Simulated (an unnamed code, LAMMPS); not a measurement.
# How settings change the result for glassy 67P2O5-33MgO (mol %) (80 atoms), part 3 of 3

One fixed geometry of glassy 67P2O5-33MgO (mol %) (80 atoms) is solved on a ladder of settings. A setting counts as converged where the r.m.s. difference of forces stays under 1 % of the r.m.s. force.

unnamed code; Kohn-Sham DFT, PBE, PAW (set soft_2), plane waves.

The cell: 20 P, 5 Mg and 55 O. The quench rate of 25 K/ps is orders of magnitude faster than experiment. The network of bonds at the start is that of the classical potential that made the cell. The Brillouin zone is sampled at Γ only, in a cell whose shortest periodic width is 10 Å.

So far. Step 7 (Functional HSE06): Forces differ from the reference by 325 meV/Å r.m.s., 21 % of their size; the pressure by -6.8 GPa and the gap by +1.8 eV. It took 3.4 min and 17 cycles; the reference's time can't be set against it, since the two runs asked for unlike analyses. Step 8 (Another try, on a changed input): The fault in the input: a lattice typed in bohr (crystal.lattice). The fix is to type the lattice in Å.

## (10) The reference in detail

The comparisons rest on this run, so its electronic structure is set out here.

Neighbours are counted within 1.93 Å (O-P), 2.75 Å (O-Mg).

Length of the force by element and coordination:

```
element  coordination  atoms  mean length of the force (eV/Å)  spread  least   most
     Mg           all      5                             1.51   0.461  0.666   1.98
     Mg             4      1                            0.666       0  0.666  0.666
     Mg             5      3                             1.72   0.243   1.40   1.98
     Mg             6      1                             1.70       0   1.70   1.70
      O           all     55                             1.94    1.11  0.362   6.48
      O             1      8                             1.01   0.431  0.362   1.61
      O             2     42                             2.01    1.12  0.486   6.48
      O             3      5                             2.79   0.859   1.54   4.19
      P           all     20                             3.43    1.54   1.12   6.39
      P             4     18                             3.61    1.50   1.31   6.39
      P             5      2                             1.80    0.68   1.12   2.48
```

Löwdin charges by element and coordination (they lack the spilled electrons, 0.100 e an atom on average):

| element | coordination | atoms | mean charge (e) | spread | least | most |
| --- | --- | --- | --- | --- | --- | --- |
| Mg | all | 5 | 1.64 | 0.0035 | 1.63 | 1.64 |
| Mg | 4 | 1 | 1.64 | 0 | 1.64 | 1.64 |
| Mg | 5 | 3 | 1.64 | 0.0038 | 1.63 | 1.64 |
| Mg | 6 | 1 | 1.64 | 0 | 1.64 | 1.64 |
| O | all | 55 | -0.816 | 0.0994 | -0.986 | -0.679 |
| O | 1 | 8 | -0.839 | 0.0579 | -0.910 | -0.750 |
| O | 2 | 42 | -0.794 | 0.0956 | -0.985 | -0.679 |
| O | 3 | 5 | -0.962 | 0.0137 | -0.986 | -0.947 |
| P | all | 20 | 2.23 | 0.0346 | 2.17 | 2.30 |
| P | 4 | 18 | 2.24 | 0.0323 | 2.18 | 2.30 |
| P | 5 | 2 | 2.21 | 0.0426 | 2.17 | 2.25 |

Density of states as counts of states in windows of 1 eV (from the Fermi level), total and the larger projections:

```csv
from (eV),to (eV),total,O p,P p,O s
-18,-17,0.0,0.0,0.0,0.0
-17,-16,1.4,0.8,0.2,0.2
-16,-15,6.6,3.7,0.8,0.9
-15,-14,6.0,3.6,0.9,0.7
-14,-13,8.4,5.3,1.5,0.8
-13,-12,14.0,9.2,3.2,0.7
-12,-11,10.8,7.4,2.8,0.2
-11,-10,3.4,2.3,0.8,0.1
-10,-9,9.4,6.8,0.9,1.0
-9,-8,22.4,17.0,2.3,2.1
-8,-7,34.4,27.8,2.7,2.5
-7,-6,41.1,35.5,2.2,2.0
-6,-5,42.3,37.7,1.7,1.5
-5,-4,42.7,39.0,1.5,1.0
-4,-3,42.9,40.2,1.1,0.6
-3,-2,28.8,27.3,0.7,0.2
-2,-1,14.2,13.6,0.2,0.1
-1,0,1.3,1.3,0.0,0.0
0,1,2.0,0.3,0.3,0.4
1,2,2.5,0.4,0.4,0.5
2,3,5.6,1.0,1.1,1.0
3,4,11.0,1.7,3.5,1.7
4,5,14.4,2.0,4.8,1.9
```

The curve was stored every 0.10 eV, coarse against its broadening of 0.08 eV, so these counts are rough.

Between -26 and -18 eV lie 110 more states.

The stored curve holds about 440 of the 480 electrons; the rest, give or take the few that broadening carries across the Fermi level, lie in deeper levels below its range.

The levels nearest the highest filled one (over half full), pooled over k-points and spins:

| level less the highest filled one (eV) | occupation |
| --- | --- |
| -0.852 | 2 |
| -0.668 | 2 |
| -0.613 | 2 |
| -0.547 | 2 |
| -0.232 | 2 |
| 0 | 2 |
| 1.86 | 0 |
| 2.66 | 0 |
| 3.02 | 0 |
| 3.48 | 0 |
| 3.66 | 0 |
| 4.10 | 0 |

Valence density in the bc plane at fractional x = 0.252, with atoms of P and Mg and O within 0.2 Å of it. It is the smooth field of the valence electrons, not physical close to the nuclei.

Ten steps, logarithmic in the rise over the least value, from '_' (0 e/Å³) to '@' (21 e/Å³), each cell a mean:
```
--==++++--..____..::::::::::::::::....____..--++**++==--
::------..__________..::------::..________..::==++++==::
..::::..____________..--++**++--..__________..::------..
::::....____________..--**##**==..______________..::::::
::::..______________..--++**++--..________________..::::
....__________________..::--::..__________________....::
__________________::........__________________________..
______________..==%%##--______________________..________
______________..**@@@@++..________________....::::..____
__________......==##**--..::::..__________..::----..____
______..::----::........::====--::..______..::--::..____
____..::++**++--..____..--==++==--....______......______
____..--**##**==..____..::--====--::..__________________
____..--++**++--..______..::--::::::..__________________
__....::------::__________..::--====--..________________
__....::::::::..____________..==****++--..______________
____..::------..____________..==**##**==::..____________
____..--++**++--..__________..::==++++--::::....________
____..--**##**==..____________..::----::::--::::..______
____..--++**++--..____________..::::::....::::....______
______..::----..____________..::======::::::::..________
____....................____::++****++--::....__________
..::----::..__..::----::....::++****++::..__..::::....__
::==++++--..__..::----::::::::--====--..__..::==++==::..
```
Columns run along b (10.0 Å), rows up along c (10.0 Å). Atoms in or near the plane, at fractional coordinates: P at (0.99, 0.90), P at (0.70, 0.18), Mg at (0.34, 0.64), O at (0.48, 0.84), O at (0.61, 0.31), O at (0.19, 0.22), O at (0.60, 0.07), O at (0.19, 0.47).

Electrostatic potential energy in the bc plane at fractional x = 0.252, with atoms of P and Mg and O within 0.2 Å of it. With pseudopotentials it is smooth inside the atoms' cores, unlike the true potential.

Ten even steps from '_' (-48 eV) to '@' (12 eV), each cell a mean:
```
======++%%@@@@@@@@@@@@%%++--==##%%@@@@@@@@@@%%==::--**==
__..**%%@@@@@@@@@@@@@@%%**==++##%%@@@@@@@@@@@@**====::__
__..**%%@@@@@@@@@@@@@@%%++::==%%@@@@@@@@@@@@@@@@%%**..__
..==##%%@@@@@@@@@@@@@@##::__::##@@@@@@@@@@@@@@@@@@%%==..
##%%%%@@@@@@@@@@@@@@@@%%==::==%%@@@@@@@@@@@@@@@@@@@@%%##
@@@@@@@@@@@@@@@@%%%%%%%%%%%%%%@@@@@@@@@@@@@@@@@@@@@@@@@@
@@@@@@@@@@@@@@%%##****##%%@@@@@@@@@@@@@@@@@@@@@@@@@@@@@@
@@@@@@@@@@@@%%##==....++%%@@@@@@@@@@@@@@@@@@@@@@@@@@@@@@
@@@@@@@@@@@@%%**..____--##%%@@@@@@@@@@@@@@@@@@%%%%@@@@@@
@@@@@@@@@@@@@@##==..::++%%%%@@@@@@@@@@@@@@@@%%##%%@@@@@@
@@@@@@@@@@%%%%%%%%####%%%%##**%%%%@@@@@@@@@@@@%%%%@@@@@@
@@@@@@@@++::==%%@@@@@@@@%%++==++**%%@@@@@@@@@@@@@@@@@@@@
@@@@@@%%::__::##@@@@@@@@%%##--..::++%%@@@@@@@@@@@@@@@@@@
@@@@@@%%++::==%%@@@@@@@@%%##--__..++%%@@@@@@@@@@@@@@@@@@
@@@@%%##++++##%%@@@@@@@@@@%%**====++##@@@@@@@@@@@@@@@@@@
@@@@%%**====##%%@@@@@@@@@@@@%%**::..--%%@@@@@@@@@@@@@@@@
@@@@%%##****##%%@@@@@@@@@@@@@@##::__::##%%%%@@@@@@@@@@@@
@@@@@@%%==::==%%@@@@@@@@@@@@@@%%++--====++**%%@@@@@@@@@@
@@@@@@##::__::**@@@@@@@@@@@@@@@@%%**::____::##%%@@@@@@@@
@@@@@@%%==::==%%@@@@@@@@@@@@@@@@%%**..____..**%%@@@@@@@@
@@@@@@@@%%##%%@@@@@@@@@@@@@@@@%%**++--____--##@@@@@@@@@@
@@@@@@@@@@@@@@@@@@@@@@@@@@@@@@++....==****##%%@@@@@@@@@@
@@@@%%%%@@@@@@@@@@%%%%@@%%%%%%==....++%%%%@@@@@@@@@@@@@@
%%**==++%%@@@@@@@@%%%%%%##******++**%%@@@@@@@@##++##@@%%
```
Columns run along b (10.0 Å; values clipped at the 3rd and 97th percentile), rows up along c (10.0 Å). Atoms in or near the plane, at fractional coordinates: P at (0.99, 0.90), P at (0.70, 0.18), Mg at (0.34, 0.64), O at (0.48, 0.84), O at (0.61, 0.31), O at (0.19, 0.22), O at (0.60, 0.07), O at (0.19, 0.47).

Mean Löwdin charges: Mg +1.64, O -0.82, P +2.23 e (they miss 1.7 % of the electrons, so they add up to more than the cell's charge).

## (11) Local order

Bonds and neighbours are counted at the geometry of the runs.

Density 2.73 g/cm³, 12.32 Å³ an atom.

Pair distribution functions g(r), in bins of 0.2 Å:

```csv
r (Å),total,O-O,O-P,O-Mg,P-P,P-Mg,Mg-Mg
1.40,1.12,0.00,3.27,0.00,0.00,0.00,0.00
1.60,3.03,0.00,8.85,0.00,0.00,0.00,0.00
1.80,0.08,0.00,0.12,0.41,0.00,0.00,0.00
2.00,0.45,0.00,0.09,4.91,0.00,0.00,0.00
2.20,0.22,0.20,0.00,1.50,0.00,0.00,0.00
2.40,1.52,2.98,0.06,0.99,0.00,0.00,0.00
2.60,1.11,2.27,0.05,0.21,0.00,0.00,0.00
2.80,0.56,0.89,0.27,0.18,0.00,0.47,4.22
3.00,0.67,0.93,0.12,0.17,2.33,0.44,3.32
3.20,0.94,0.92,0.49,0.55,3.15,2.98,0.00
3.40,0.92,0.91,1.07,0.13,0.16,3.40,0.00
3.60,0.96,0.68,1.55,0.66,0.15,1.22,0.00
3.80,1.18,0.50,2.34,1.17,0.39,0.28,0.00
4.00,1.40,1.07,1.75,2.05,1.58,0.50,0.00
4.20,1.09,0.89,1.22,1.53,1.56,0.67,0.00
4.40,0.98,0.81,0.91,1.61,1.62,1.40,0.00
4.60,1.08,1.33,0.72,1.15,1.29,0.75,1.47
4.80,1.09,1.53,0.72,0.56,0.92,0.52,0.00
```

Bonds by pair of elements; cutoffs follow the first minimum of g(r), held within bounds set by covalent radii, and pairs that aren't listed don't count as bonded:

```csv
pair A-B,cutoff (Å),bonds,mean length (Å),spread (Å),shortest (Å),B about A,A about B
O-P,1.93,82,1.55,0.064,1.46,1.49,4.1
O-Mg,2.75,25,2.13,0.184,1.88,0.455,5
```

How many atoms have how many bonded neighbours:

| element | mean | 1 | 2 | 3 | 4 | 5 | 6 |
| --- | --- | --- | --- | --- | --- | --- | --- |
| Mg | 5 | 0 | 0 | 0 | 1 | 3 | 1 |
| O | 1.95 | 8 | 42 | 5 | 0 | 0 | 0 |
| P | 4.1 | 0 | 0 | 0 | 18 | 2 | 0 |

Oxygen atoms by the number of network formers (Si, P, Ge, B, Al, As, Ga) bound to them:

| network formers bound to O | O atoms | per cent |
| --- | --- | --- |
| 0 | 0 | 0 |
| 1 | 28 | 50.9 |
| 2 | 27 | 49.1 |

Network units: each former by its oxygen neighbours and how many of them bridge to another former:

```csv
former,O neighbours,bridging O,atoms
P,4,1,1
P,4,2,10
P,4,3,5
P,4,4,2
P,5,5,2
```

Rings of the network by King's shortest-path rule, up to 12 atoms, one path for each pair of neighbours; H, halogens, alkali and alkaline-earth atoms are left out, and the last column divides by all other atoms, bonded or not:

```
ring size (atoms)  rings  per network atom
                8      2             0.027
```

First main peaks of g(r), for some of the pairs, lie near 2.5 Å (O-O), 1.5 Å (O-P), 2.0 Å (O-Mg), 3.1 Å (P-P) and 3.3 Å (P-Mg). With the cutoffs above, 60 % of Mg atoms have 5, 76 % of O atoms have 2 and 90 % of P atoms have 4 bonded neighbours. 49 % of the oxygens bridge two formers (P) and 51 % are non-bridging. The commonest P unit has 4 oxygens, 2 of them shared with other formers (10 of 20 atoms). All rings counted have 8 atoms.

The surroundings of O57, which has 1 bonded neighbour where the commonest count for O is 2, nearest first, numbered as they follow in the input and with coordinates relative to it.

```csv
atom,x,y,z,distance (Å),bonds,Löwdin charge (e),Fx,Fy,Fz (eV/Å)
O57,0.00,0.00,0.00,0.00,1,-0.88,0.38,0.32,-0.42
P13,1.35,0.05,-0.64,1.50,4,2.21,-2.88,-0.72,2.78
O49,1.31,-0.95,-1.83,2.44,2,-0.73,-0.40,-1.61,-4.12
O46,2.39,-0.73,0.23,2.51,2,-0.77,-1.00,1.27,0.37
O80,1.82,1.41,-1.04,2.53,3,-0.95,1.52,1.99,-0.42
P5,-2.29,0.15,1.46,2.72,5,2.25,1.48,0.54,1.91
O43,-2.54,1.04,0.14,2.75,2,-0.70,-0.36,1.09,-1.43
O72,0.33,-2.30,1.57,2.80,2,-0.74,0.43,-0.23,-0.26
O68,-2.54,-1.21,0.61,2.88,2,-0.73,-0.41,-1.04,-1.95
O37,-1.45,1.46,2.05,2.91,2,-0.75,-1.87,-2.23,-0.49
O38,-1.34,-0.78,2.47,2.92,2,-0.72,-1.21,-0.90,1.36
```

The column of bonds counts only the pairs O-P within 1.93 Å, O-Mg within 2.75 Å; other neighbours, such as metal atoms beside each other in a compound, aren't counted, and periodic images can show an atom twice.

## (12) Outcome

```json
{"free energy per atom": "-699.5135 eV/atom", "pressure": "3.464 GPa", "r.m.s. force component": "1.541 eV/Å", "gap (highest filled to lowest empty level)": "1.863 eV", "wall time of the 6 DFT runs": "11 min"}
```

**Reading.** Tightening the reference moves its forces by 0.069 % with a cutoff of 500 eV, within the tolerance. No finished run tests a denser k-mesh on its own, so convergence there is open. Among the changes of functional, dispersion, potentials or spin set against this reference, functional PBE0 moves the forces most, by 329 meV/Å r.m.s. (21 %). The gap changes by +2.59 eV with PBE0.

Between filled and empty levels lie 1.86 eV (at Γ alone); a semilocal functional tends to put such gaps too low. In a disordered cell it changes from sample to sample, and tail or defect levels can set it. With the cutoffs above, 60 % of Mg atoms have 5, 76 % of O atoms have 2 and 90 % of P atoms have 4 bonded neighbours. 49 % of the oxygens bridge two formers (P) and 51 % are non-bridging.

What to keep in mind: The force components of 1.5 eV/Å r.m.s. reflect the temperature of the frame as well as the gap between the generating potential and DFT. The stress is far from hydrostatic: its diagonal is 6.7, 2.4, 1.2 GPa, compression counted positive. The pressure of 3.5 GPa is that of one thermal frame, in which the classical model's bond lengths enter as well as the volume, without the kinetic term.

Measured cost of this study's runs, whether or not they are used above (MgP4O11, 80 atoms), on shared hosts:

| program | run | level | k-mesh | cutoff | hardware | wall time |
| --- | --- | --- | --- | --- | --- | --- |
| unnamed code | SCF and DOS | PBE | 1×1×1 | 420 eV | 4 threads of Arm Neoverse V1 | 18 s |
| unnamed code | SCF and DOS | r2SCAN | 1×1×1 | 500 eV | 4 threads of Arm Neoverse V1 | 43 s |
| unnamed code | SCF and DOS | PBE | 1×1×1 | 500 eV | 4 threads of Arm Neoverse V1 | 20 s |
| unnamed code | SCF and DOS | PBE0 | 1×1×1 | 420 eV | 4 threads of Arm Neoverse V1 | 3.3 min |
| unnamed code | SCF and DOS | HSE06 | 1×1×1 | 420 eV | 4 threads of Arm Neoverse V1 | 3.4 min |
| unnamed code | SCF (altered settings) | PBE | 1×1×1 | 420 eV | 4 threads of Arm Neoverse V1 | 2.5 min |

[Logs are printed without paths, hosts, clocks, repeated set-up lines and the standing remarks that a program may print on its own settings, such as how far it seeks lower states.]

[Hosts, paths, dates, database ids (printed as entryN), source tags and the programs' standing remarks are cut or masked in the printed files.]
